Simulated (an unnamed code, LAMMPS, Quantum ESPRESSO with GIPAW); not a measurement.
# B14Mg4O25: from melt to NMR spectrum

Aim: build a small model, relax it by DFT, and compute the NMR parameters of every atom, sorted by its surroundings. The system is a borate glass of 43 atoms, B14Mg4O25.

Report form: the programs' logs are mostly left out.

### 1. A classical quench

A disordered network takes many picoseconds of dynamics to form, which is cheap only with a classical potential.

7 B2O3 and 4 MgO are placed at random in a cube, melted at 3000 K and cooled at 20 K/ps under a pair potential with partial charges, then annealed from 600 K and put through a short minimisation. The parameters are a working set for making starting structures, not a validated force field for this composition.

File glass.data:

```
glass

43 atoms
3 atom types

0 7.9843 xlo xhi
0 7.9843 ylo yhi
0 7.9843 zlo zhi

Masses

1 10.810 # B
2 24.305 # Mg
3 15.999 # O

Atoms # charge

1 1 1.4175 4.9250 5.8568 5.0730
2 1 1.4175 6.3286 5.5440 0.1841
3 1 1.4175 0.7142 3.5938 2.4335
4 1 1.4175 1.5176 2.0897 4.3691
5 1 1.4175 5.9362 0.0164 0.6017
6 1 1.4175 7.5785 4.3750 4.5507
7 1 1.4175 2.9667 3.6354 1.3638
8 1 1.4175 4.1437 4.1328 6.1109
9 1 1.4175 4.1353 2.4048 3.0764
10 1 1.4175 6.6232 4.3830 2.8743
11 1 1.4175 7.1334 7.9206 4.1942
12 1 1.4175 0.1696 5.2359 1.6295
13 1 1.4175 4.3786 6.7648 2.5746
14 1 1.4175 1.4450 4.4528 0.3369
15 2 0.9450 4.1581 0.6612 2.9011
16 2 0.9450 2.1818 5.1053 4.6839
17 2 0.9450 5.1591 2.8644 0.3213
18 2 0.9450 0.0511 1.9067 5.8112
19 3 -0.9450 3.9832 6.9465 0.0614
20 3 -0.9450 1.0265 7.3896 1.3844
21 3 -0.9450 0.6353 2.3699 1.0065
22 3 -0.9450 6.9314 6.9518 1.7945
23 3 -0.9450 3.6158 1.0485 7.3469
24 3 -0.9450 3.2405 3.2660 4.6008
[... 16 lines left out ...]
41 3 -0.9450 0.9068 5.1672 6.1871
42 3 -0.9450 6.2495 7.2386 6.1948
43 3 -0.9450 4.4342 1.2987 5.4867
```

File in.glass:

```
units metal
atom_style charge
boundary p p p
read_data glass.data
pair_style hybrid/overlay coul/dsf 0.25 8.0 buck 7.0 pedone 4.0
pair_coeff * * coul/dsf
pair_coeff 1 1 buck 484.4 0.35 0.0 # B-B
pair_coeff 1 1 pedone 0.0 1.0 1.0 20.0 # short-range wall
pair_coeff 1 2 pedone 0.0 1.0 1.0 20.0 # short-range wall
pair_coeff 1 3 buck 206941.81 0.124 35.0018 # B-O
pair_coeff 1 3 pedone 0.0 1.0 1.0 0.3 # short-range wall
pair_coeff 2 2 pedone 0.0 1.0 1.0 20.0 # short-range wall
pair_coeff 2 3 buck 32652.64 0.178 27.281 # Mg-O
pair_coeff 2 3 pedone 0.0 1.0 1.0 0.3 # short-range wall
pair_coeff 3 3 buck 9022.79 0.265 85.0921 # O-O
pair_coeff 3 3 pedone 0.0 1.0 1.0 30.0 # short-range wall
neigh_modify every 1 delay 0 check yes one 4000
minimize 1e-6 1e-6 300 3000
reset_timestep 0
timestep 0.001
velocity all create 3000 6192 mom yes rot yes
thermo_style custom step temp pe press vol density
thermo 5000
fix 1 all nvt temp 3000 3000 0.1
run 20000
unfix 1
timestep 0.002
thermo 5625
dump 1 all custom 13500 quench.dump id type xs ys zs
dump_modify 1 sort id
fix 2 all nvt temp 3000 300 0.1
run 67500
unfix 2
undump 1
thermo 2500
fix 3 all nvt temp 600 300 0.1
run 15000
unfix 3

minimize 1e-10 1e-8 2000 20000
write_dump all custom final.dump id type xs ys zs modify sort id
```

The run is started by

```console
$ lmp -in in.glass -log none -nocite
```

### 2. Relaxing the model

NMR parameters follow bond lengths and angles closely, so the start is relaxed by DFT first. Cell and atoms are free.

This step: DFT, PBE, plane waves, PAW, scalar-relativistic, relaxation; PAW set soft_1 (unnamed code).

File input.yaml:

```yaml
crystal:
  lattice:
    - [7.9843, 0.0, 0.0]
    - [0.0, 7.9843, 0.0]
    - [0.0, 0.0, 7.9843]
  atoms:
    - { symbol: B, position: [0.203552, 0.137753, 0.397179] }
    - { symbol: B, position: [0.546605, 0.463082, 0.142111] }
    - { symbol: B, position: [0.539519, 0.146579, 0.275223] }
    - { symbol: B, position: [0.907394, 0.920684, 0.059435] }
    - { symbol: B, position: [0.151135, 0.640372, 0.770631] }
    - { symbol: B, position: [0.020755, 0.23458, 0.97743] }
    - { symbol: B, position: [0.226702, 0.576584, 0.100532] }
    - { symbol: B, position: [0.974212, 0.905556, 0.400472] }
[... 31 atom lines left out ...]
    - { symbol: O, position: [0.562983, 0.036976, 0.130928] }
    - { symbol: O, position: [0.596173, 0.321147, 0.23341] }
    - { symbol: O, position: [0.714858, 0.599358, 0.77337] }
    - { symbol: O, position: [0.663221, 0.573686, 0.072011] }
  symmetry: { detect: false }
kpoints:
  mp_grid: { grid: [2, 2, 2] }
scf:
  occupations: { method: fermi_dirac, width: 0.05 }
hamiltonian:
  xc: pbe
  pseudopotentials: { kind: paw, paw: { folder: soft_1 } }
output:
  forces: true
  stress: true
relax:
  f_tol: 0.04
  max_steps: 100
  escape_saddle: false
  cell: { stress_tol: 0.4, fix: [] }
```

The run is started by

```console
$ dft run input.yaml --threads 4 --pin off --max-ram 14336MiB --backend cpu --events-out ev --progress --plain --runs-dir out
```

Wall time 4.2 min (4 threads of Arm Neoverse V2, shared host); peak memory 1.9 GiB; 16 min of CPU time.

Step by step (22 of 25):

| step | energy less that of the first step (eV) | largest force component (eV/Å) | pressure (GPa) | volume (Å³) |
| --- | --- | --- | --- | --- |
| 1 | 0.0000 | 2.9900 | -7.63 | 508.99 |
| 2 | -2.1711 | 1.4962 | -3.01 | 494.97 |
| 3 | -2.9053 | 0.7569 | 0.95 | 478.56 |
| 4 | -3.3738 | 0.5867 | 0.37 | 475.77 |
| 6 | -3.6850 | 0.7247 | -0.12 | 476.86 |
| 7 | -3.8423 | 0.2341 | 0.17 | 476.32 |
| 8 | -3.8659 | 0.4124 | -0.68 | 477.92 |
| 9 | -3.9580 | 0.3274 | 0.07 | 474.81 |
| 10 | -4.0013 | 0.1889 | 0.02 | 474.18 |
| 11 | -4.0537 | 0.4061 | -0.57 | 471.47 |
| 12 | -4.0860 | 0.6405 | 0.25 | 467.41 |
| 14 | -4.2835 | 0.2840 | -0.08 | 469.51 |
| 15 | -4.3060 | 0.2424 | -0.05 | 471.23 |
| 16 | -4.3241 | 0.1489 | 0.02 | 470.30 |
| 17 | -4.2806 | 0.4314 | -0.04 | 472.11 |
| 18 | -4.3320 | 0.0773 | 0.11 | 470.48 |
| 19 | -4.3320 | 0.0733 | 0.02 | 471.45 |
| 20 | -4.3348 | 0.0457 | -0.03 | 471.32 |
| 22 | -4.3384 | 0.0343 | 0.03 | 470.73 |
| 23 | -4.3394 | 0.0492 | -0.03 | 470.55 |
| 24 | -4.3410 | 0.0370 | 0.00 | 470.22 |
| 25* | -4.3563 | 0.0373 | 0.01 | 470.22 |

Relaxation steps marked * repeat the geometry before them on a plane-wave basis chosen anew for their cell, so energy and pressure can jump there. Other such steps can lie between the rows shown. Relaxation steps 17, 21 were tried and not accepted.

| cell as run | before | after | change |
| --- | --- | --- | --- |
| a (Å) | 7.984 | 7.698 | -3.6 % |
| b (Å) | 7.984 | 8.256 | +3.4 % |
| c (Å) | 7.984 | 7.498 | -6.1 % |
| α (°) | 90.00 | 87.57 | -2.7 % |
| β (°) | 90.00 | 80.98 | -10.0 % |
| γ (°) | 90.00 | 89.06 | -1.0 % |
| volume (Å³/atom) | 11.84 | 10.94 | -7.6 % |

The atoms that moved most (Å, as changes of fractional coordinates times the final cell):

| atom | dx | dy | dz | length |
| --- | --- | --- | --- | --- |
| Mg15 | 0.020 | 1.154 | 1.248 | 1.700 |
| O23 | 0.344 | 0.106 | -0.877 | 0.948 |
| O20 | -0.254 | -0.452 | 0.733 | 0.898 |
| O21 | -0.315 | 0.734 | 0.222 | 0.829 |
| Mg18 | -0.120 | -0.484 | 0.653 | 0.821 |
| O31 | 0.378 | -0.708 | -0.076 | 0.806 |
| Mg17 | 0.325 | -0.689 | 0.024 | 0.762 |
| O24 | -0.078 | -0.445 | 0.547 | 0.710 |

### 3. Field gradients

Nuclei with spin above ½ feel the field gradient, which sets the width and offset of their lines. It is a ground-state property, so one SCF run gives it.

This step: DFT, PBE, plane waves, PAW, scalar-relativistic, field gradients; PAW set soft_1, on the relaxed atoms.

File input.yaml:

```yaml
crystal:
  lattice:
    - [7.67465799, 0.05906899, 0.59687873]
    - [0.05906899, 8.25413039, 0.16434105]
    - [0.59687873, 0.16434105, 7.47279823]
  atoms:
    - { symbol: B, position: [0.16988417, 0.1175263, 0.40614053] }
    - { symbol: B, position: [0.56381912, 0.47499275, 0.09507492] }
[... 35 atom lines left out ...]
    - { symbol: O, position: [0.93022012, 0.80889966, 0.21355024] }
    - { symbol: O, position: [0.18272372, 0.25352035, 0.93007239] }
    - { symbol: O, position: [0.5579202, 0.05269902, 0.11954529] }
    - { symbol: O, position: [0.57188064, 0.34248264, 0.20394882] }
    - { symbol: O, position: [0.72391748, 0.62265488, 0.75542011] }
    - { symbol: O, position: [0.69589613, 0.59006938, 0.07709427] }
  symmetry: { detect: false }
kpoints:
  mp_grid: { grid: [2, 2, 2] }
scf:
  occupations: { method: fixed }
hamiltonian:
  xc: pbe
  pseudopotentials: { kind: paw, frozen_core: stored, paw: { folder: soft_1 } }
output:
  forces: true
  stress: true
  efg: { quadrupole_moments_barn: { B: 0.04059, Mg: 0.1994, O: -0.02558 } }
  write_density: true
  write_potential: true
  elf: true
  volumetric_format: npy
```

The job ended after 20 s (4 threads; peak memory 1.8 GiB; 79 s of CPU time).

The largest coupling is 16.8 MHz, on Mg15 (Mg[5]).

### 4. Ground state in pw.x

The magnetic response is built on the occupied wave functions of its own program, converged tightly since errors pass straight into the currents. One k-point at (¼, ¼, ¼) stands for the zone, which converges faster than Γ at the same cost.

A patched development version of Quantum ESPRESSO. The PAW files were made with ld1.x from the pslibrary 1.0.0 recipes, with GIPAW reconstruction switched on.

File scf.in:

```
&control
  calculation = 'scf'
  prefix = 'x'
  outdir = './tmp/'
  pseudo_dir = './'
/
&system
  ibrav = 0
  nat = 43
  ntyp = 3
  ecutwfc = 60
  ecutrho = 390
  nbnd = 116
  nosym = .true.
/
&electrons
  conv_thr = 1.0d-09
  mixing_beta = 0.7
  electron_maxstep = 100
/
ATOMIC_SPECIES
  B 10.810 B.pbe-n-kjpaw_psl.1.0.0-gipaw.UPF
  Mg 24.305 Mg.pbe-spnl-kjpaw_psl.1.0.0-gipaw.UPF
  O 15.999 O.pbe-n-kjpaw_psl.1.0.0-gipaw.UPF
CELL_PARAMETERS angstrom
  7.67465799 0.05906899 0.59687873
  0.05906899 8.25413039 0.16434105
  0.59687873 0.16434105 7.47279823
ATOMIC_POSITIONS crystal
  B 0.16988417 0.11752630 0.40614053
  B 0.56381912 0.47499275 0.09507492
  B 0.51403357 0.17196200 0.25243938
  B 0.92650303 0.89291056 0.04444519
  B 0.13154936 0.65644927 0.77006302
  B 0.03133681 0.20316825 1.03648941
  B 0.25655650 0.53485579 0.05864513
  B 0.95649305 0.90135472 0.36223084
[... 31 atom lines left out ...]
  O 0.55792020 0.05269902 0.11954529
  O 0.57188064 0.34248264 0.20394882
  O 0.72391748 0.62265488 0.75542011
  O 0.69589613 0.59006938 0.07709427
K_POINTS crystal
  1
  0.25 0.25 0.25 1
```

The run is started by

```console
$ mpirun -np 4 pw.x -in scf.in > scf.out
```

### 5. GIPAW: job nmr

A weak, long-wave magnetic field induces currents, and the field that they make at each nucleus is its shielding.

File nmr.in:

```
&inputgipaw
  job = 'nmr'
  prefix = 'x'
  tmp_dir = './tmp/'
  restart_mode = 'from_scratch'
  verbosity = 'low'
  q_gipaw = 0.01
  spline_ps = .true.
  conv_threshold = 1.0d-12
  use_nmr_macroscopic_shape = .false.
  pawproj(1) = .true.
  pawproj(2) = .true.
  pawproj(3) = .true.
/
```

The run is started by

```console
$ mpirun -np 4 gipaw.x -in nmr.in > nmr.out
```

This build of gipaw.x prints that it isn't audited and that its numbers are no references by themselves.

The f-sum rule, a check on cutoff and mesh, is missed by at most 0.065 electrons on its diagonal, or 0.002 an atom. Its off-diagonal terms don't vanish on a single k-point.

### 6. NMR parameters atom by atom

A spectrum shows classes of sites and no single atoms, so each atom is labelled by its neighbours.

To turn shieldings into shifts, lines fitted to measured solids are used. 11B: δ = (94.1 − σ) / 0.982, zero at BF3·OEt2, fitted to 4 measured sites in BN, Ca(BH4)2, CaB2Si2O8 and Na2Al2B2O7, with a scatter of 0.19 ppm (standard error over the points kept); 17O: δ = (263.5 − σ) / 1.182, zero at liquid water, fitted to 7 measured sites in Al2O3, Li2SO4·H2O, MgO, Na2Si2O5 and SiO2, with a scatter of 5.0 ppm (standard error over the points kept). Those crystals were relaxed in atoms and cell by the unnamed code on the PAW set used for this model (soft_1). The σ that goes into the lines is σ_iso plus the shape term of a spherical sample, 7.8 ppm here. No line is used for 25Mg: fewer than four measured compounds were at hand. NaBH4 (an ordered model of a disordered phase, 8 ppm off the line) was left out of the boron fit. Of the shifts, some of 17O (fitted from -8 to 109 ppm) lie beyond the fitted range, where the error can exceed the scatter.

The shieldings hold no macroscopic shape term. Neighbours count within bond cut-offs, each next neighbour once, also across a shared edge; Qn counts bridges to any network cation, and angles are those at anions between two network cations; modifiers count anions within a fixed reach (Li 2.6, Na and Ca 3.0, Sr 3.2, Ba 3.4, K 3.45 Å to O), and bonds to H stay out of an anion's mean; (×n) marks like atoms. Qn is a tetrahedron with n bridging anions; a number in brackets is a coordination number. C_Q is for 11B, 17O and 25Mg.

| atom | surroundings | further | mean bond (Å) | bridge angle (°) | σ_iso (ppm) | span (ppm) | δ_iso (ppm) | C_Q (MHz) | η_Q |
| --- | --- | --- | --- | --- | --- | --- | --- | --- | --- |
| B1 | B[3] | next 2 B | 1.380 | 141 | 72.3 | 33.6 | 14.3 | 2.28 | 0.50 |
| B2 | B[3] | next 3 B | 1.386 | 130 | 71.5 | 24.9 | 15.1 | 2.41 | 0.35 |
| B3 | B[4] | next 4 B | 1.481 | 142 | 89.8 | 10.6 | -3.6 | -0.47 | 0.70 |
| B4 | B[3] | next 3 B | 1.373 | 136 | 75.9 | 27.7 | 10.6 | 2.25 | 0.42 |
| B5 | B[3] | next 3 B | 1.391 | 132 | 70.9 | 24.2 | 15.7 | 2.86 | 0.23 |
| B6 | B[3] | next 2 B | 1.367 | 156 | 77.6 | 35.6 | 8.8 | 2.17 | 0.57 |
| B7 | B[3] | next 2 B | 1.388 | 131 | 72.7 | 52.3 | 13.8 | 2.08 | 0.70 |
| B8 | B[3] | next 3 B | 1.385 | 125 | 69.8 | 26.6 | 16.8 | 2.69 | 0.21 |
| B9 | B[3] | next 2 B | 1.374 | 142 | 73.9 | 36.5 | 12.7 | 2.32 | 0.36 |
| B10 | B[3] | next 3 B | 1.377 | 137 | 75.6 | 22.7 | 10.9 | 2.36 | 0.26 |
| B11 | B[4] | next 4 B | 1.485 | 130 | 88.6 | 16.5 | -2.3 | -0.65 | 0.84 |
| B12 | B[3] | next 2 B | 1.373 | 147 | 74.2 | 29.1 | 12.3 | 2.49 | 0.39 |
| B13 | B[3] | next 2 B | 1.381 | 135 | 71.7 | 16.2 | 14.9 | 2.28 | 0.36 |
| B14 | B[3] | next 3 B | 1.373 | 144 | 78.1 | 11.5 | 8.3 | 2.21 | 0.21 |
| Mg15 | Mg[5] | - | 2.096 | - | 539.7 | 65.9 | - | -16.84 | 0.79 |
| Mg16 | Mg[6] | - | 2.176 | - | 567.4 | 30.7 | - | 13.38 | 0.40 |
| Mg17 | Mg[6] | - | 2.172 | - | 568.7 | 35.8 | - | 12.73 | 0.12 |
| Mg18 | Mg[4] | - | 1.966 | - | 534.1 | 32.9 | - | -10.60 | 0.42 |
| O19 | bridging B-O-B | near 1 Mg | 1.408 | 141 | 146.9 | - | 92.1 | -6.75 | 0.43 |
| O20 | non-bridging B-O | near 2 Mg | 1.352 | - | 161.6 | - | 79.6 | 2.98 | 0.98 |
| O21 | bridging B-O-B | - | 1.385 | 121 | 127.1 | - | 108.8 | -6.09 | 0.52 |
| O22 | bridging B-O-B | - | 1.359 | 165 | 147.1 | - | 91.9 | -7.17 | 0.31 |
| O23 | bridging B-O-B | near 1 Mg | 1.412 | 121 | 161.6 | - | 79.6 | -5.91 | 0.89 |
| O24 | non-bridging B-O | near 2 Mg | 1.351 | - | 173.7 | - | 69.4 | 4.68 | 0.93 |
| O25 | bridging B-O-B | - | 1.399 | 139 | 174.7 | - | 68.6 | -7.53 | 0.45 |
| O26 | bridging B-O-B | near 1 Mg | 1.415 | 153 | 160.6 | - | 80.5 | -6.97 | 0.17 |
| O27 | non-bridging B-O | near 2 Mg | 1.348 | - | 155.5 | - | 84.8 | 4.78 | 0.53 |
| O28 | bridging B-O-B | - | 1.396 | 127 | 126.1 | - | 109.7 | -6.50 | 0.49 |
| O29 | bridging B-O-B | - | 1.376 | 147 | 145.1 | - | 93.6 | -6.83 | 0.27 |
| O30 | bridging B-O-B | near 1 Mg | 1.462 | 122 | 139.3 | - | 98.5 | -5.13 | 0.98 |
| O31 | non-bridging B-O | near 2 Mg | 1.338 | - | 159.1 | - | 81.8 | -3.59 | 0.46 |
| O32 | bridging B-O-B | - | 1.406 | 126 | 167.0 | - | 75.0 | -6.15 | 1.00 |
| O33 | bridging B-O-B | - | 1.354 | 162 | 155.7 | - | 84.6 | -7.44 | 0.48 |
| O34 | non-bridging B-O | near 2 Mg | 1.359 | - | 166.8 | - | 75.2 | 4.82 | 0.60 |
| O35 | bridging B-O-B | near 1 Mg | 1.401 | 136 | 157.1 | - | 83.5 | -6.32 | 0.54 |
| O36 | non-bridging B-O | near 3 Mg | 1.378 | - | 193.8 | - | 52.4 | 4.23 | 0.78 |
| O37 | bridging B-O-B | - | 1.387 | 130 | 136.9 | - | 100.5 | -6.29 | 0.83 |
| O38 | bridging B-O-B | near 1 Mg | 1.421 | 118 | 148.1 | - | 91.1 | 5.60 | 0.93 |
| O39 | bridging B-O-B | - | 1.375 | 147 | 140.4 | - | 97.6 | -6.73 | 0.44 |
| O40 | bridging B-O-B | - | 1.397 | 146 | 161.9 | - | 79.4 | -7.26 | 0.34 |
| O41 | bridging B-O-B | - | 1.420 | 148 | 136.0 | - | 101.3 | -6.88 | 0.52 |
| O42 | bridging B-O-B | near 1 Mg | 1.450 | 135 | 147.6 | - | 91.4 | -5.62 | 0.32 |
| O43 | bridging B-O-B | near 1 Mg | 1.470 | 120 | 148.1 | - | 91.0 | -4.99 | 0.58 |

Gathered by surroundings (P_Q = |C_Q| (1 + η²/3)^½):

| nucleus | surroundings | atoms | scale | mean (ppm) | range (ppm) | mean P_Q (MHz) |
| --- | --- | --- | --- | --- | --- | --- |
| 11B | B[3] | 12 | δ_iso | 12.8 | 8.3 to 16.8 | 2.43 |
| 11B | B[4] | 2 | δ_iso | -3.0 | -3.6 to -2.3 | 0.61 |
| 17O | bridging B-O-B | 19 | δ_iso | 90.4 | 68.6 to 109.7 | 6.78 |
| 17O | non-bridging B-O | 6 | δ_iso | 73.9 | 52.4 to 84.8 | 4.53 |
| 25Mg | Mg[4] | 1 | σ_iso | 534.1 | - | 10.91 |
| 25Mg | Mg[5] | 1 | σ_iso | 539.7 | - | 18.50 |
| 25Mg | Mg[6] | 2 | σ_iso | 568.1 | 567.4 to 568.7 | 13.25 |

Simulated spectrum: 11B fast MAS, 9.4 T (128.4 MHz), central transition to second order, lines broadened by 1.2 ppm; rigid lattice, with dipolar and J couplings and satellite transitions left out.

δ (ppm), intensity and a bar:
```
     20.4       0.00 
     19.2       0.00 
     18.0       0.00 
     16.8       0.00 
     15.6       0.01 
     14.4       0.04 #
     13.2       0.18 #####
     12.0       0.27 ########
     10.8       0.37 ###########
      9.6       0.47 ##############
      8.4       0.56 #################
      7.2       0.63 ###################
      6.0       0.69 #####################
      4.8       0.72 ######################
      4.6       0.72 ######################
      3.6       0.69 #####################
      2.4       0.63 ###################
      1.2       0.59 ##################
      0.0       0.56 #################
     -1.2       0.54 ################
     -2.4       0.66 ####################
     -3.6       1.00 ##############################
     -3.7       1.00 ##############################
     -4.8       0.39 ############
     -6.0       0.12 ####
     -7.2       0.07 ##
     -8.4       0.05 ##
     -9.6       0.04 #
    -10.8       0.02 #
    -12.0       0.01 
    -13.2       0.01 
    -14.4       0.00 
    -15.6       0.00 
    -16.8       0.00 
    -18.0       0.00 
    -19.2       0.00 
    -20.4       0.00 
    -21.5       0.00
```

Well-separated maxima, weaker and overlapping ones left out (ppm: height): 4.6: 0.72, -3.7: 1.00.

Simulated spectrum: 17O fast MAS, 9.4 T (54.3 MHz), central transition to second order, lines broadened by 12 ppm; rigid lattice, with dipolar and J couplings and satellite transitions left out.

δ (ppm), intensity and a bar:
```
      164       0.00 
      151       0.00 
      138       0.00 
      125       0.00 
      112       0.01 
       99       0.07 ##
       86       0.20 ######
       73       0.54 ################
       60       0.83 #########################
       47       0.99 ##############################
       34       0.98 #############################
       21       1.00 ##############################
        8       0.98 #############################
       -5       0.82 ########################
      -19       0.68 ####################
      -32       0.60 ##################
      -45       0.47 ##############
      -58       0.36 ###########
      -71       0.31 #########
      -84       0.23 #######
      -97       0.16 #####
     -110       0.11 ###
     -123       0.08 ##
     -136       0.06 ##
     -149       0.04 #
     -162       0.02 #
     -175       0.01 
     -188       0.01 
     -201       0.01 
     -214       0.00 
     -227       0.00 
     -240       0.00 
     -253       0.00 
     -266       0.00 
     -279       0.00 
     -291       0.00
```

Well-separated maxima, weaker and overlapping ones left out (ppm: height): 21: 1.00.

### 7. Outcome

```yaml
non_bridging_anions_per_network_cation: 0.43
share_of_four_coordinate_boron: 2 of 14
11b_b_with_3_neighbours: 12 atoms, mean δ_iso 12.8 ppm, mean P_Q 2.43 MHz
11b_b_with_4_neighbours: 2 atoms, mean δ_iso -3.0 ppm, mean P_Q 0.61 MHz
17o_bridging_b_o_b: 19 atoms, mean δ_iso 90.4 ppm, mean P_Q 6.78 MHz
17o_non_bridging_b_o: 6 atoms, mean δ_iso 73.9 ppm, mean P_Q 4.53 MHz
25mg_mg_with_4_neighbours: 1 atom, mean σ_iso 534.1 ppm, mean P_Q 10.91 MHz
25mg_mg_with_5_neighbours: 1 atom, mean σ_iso 539.7 ppm, mean P_Q 18.50 MHz
25mg_mg_with_6_neighbours: 2 atoms, mean σ_iso 568.1 ppm, mean P_Q 13.25 MHz
```

**Reading.** The 43 atoms fall into 7 classes of surroundings; 11B covers δ_iso -3.6 to 16.8 ppm over B[3] and B[4]. Higher coordination shields B: the mean shift drops by 16 ppm for each further neighbour. Planar BO3 has the far larger coupling (P_Q 2.4 against 0.6 MHz), which broadens its line and pulls it towards the narrow BO4 line, the more so the weaker the magnet. Non-bridging oxygens have smaller couplings than bridging ones (mean P_Q 4.5 against 6.8 MHz), as their bonds to the modifiers are more ionic. Over the 12 sites of class B[3], δ_iso falls with the mean bridging angle, by 0.25 ppm for each degree (correlation -0.76). The cell shrank by 7.6 % in volume. A cell this small, quenched at 20 K/ps, samples local units but gives no reliable shares of them. Strain and the lack of motion tend to raise the couplings of tetrahedral and modifier sites above measured ones. In tests on four oxide crystals this set-up gave field gradients 4 to 9 % above those of a second PAW code at oxygen, and 6 % below at Al in corundum. The response used a single k-point, (¼, ¼, ¼). In tests on three oxide cells of about 25 atoms that left errors of 1 to 3.5 ppm on Si and Al, under 1 ppm on B, Li and H and 5 to 12 ppm on O (r.m.s., against a shifted 2×2×2 mesh); other nuclei were not tested. Spans missed by up to 10 ppm on Si and Al and by tens of ppm on O, so none are given for anions.

[Logs are printed without paths, hosts, clocks, repeated set-up lines and the standing remarks that a program may print on its own settings, such as how far it seeks lower states.]

[Hosts, paths, dates, database ids (printed as entryN), source tags and the programs' standing remarks are cut or masked in the printed files.]

[Where a shifted k mesh is named, it is that of the shielding runs; field gradients and relaxations by the unnamed code can have run on the unshifted mesh.]

[This study's Quantum ESPRESSO runs used a patched development version (8.0dev).]
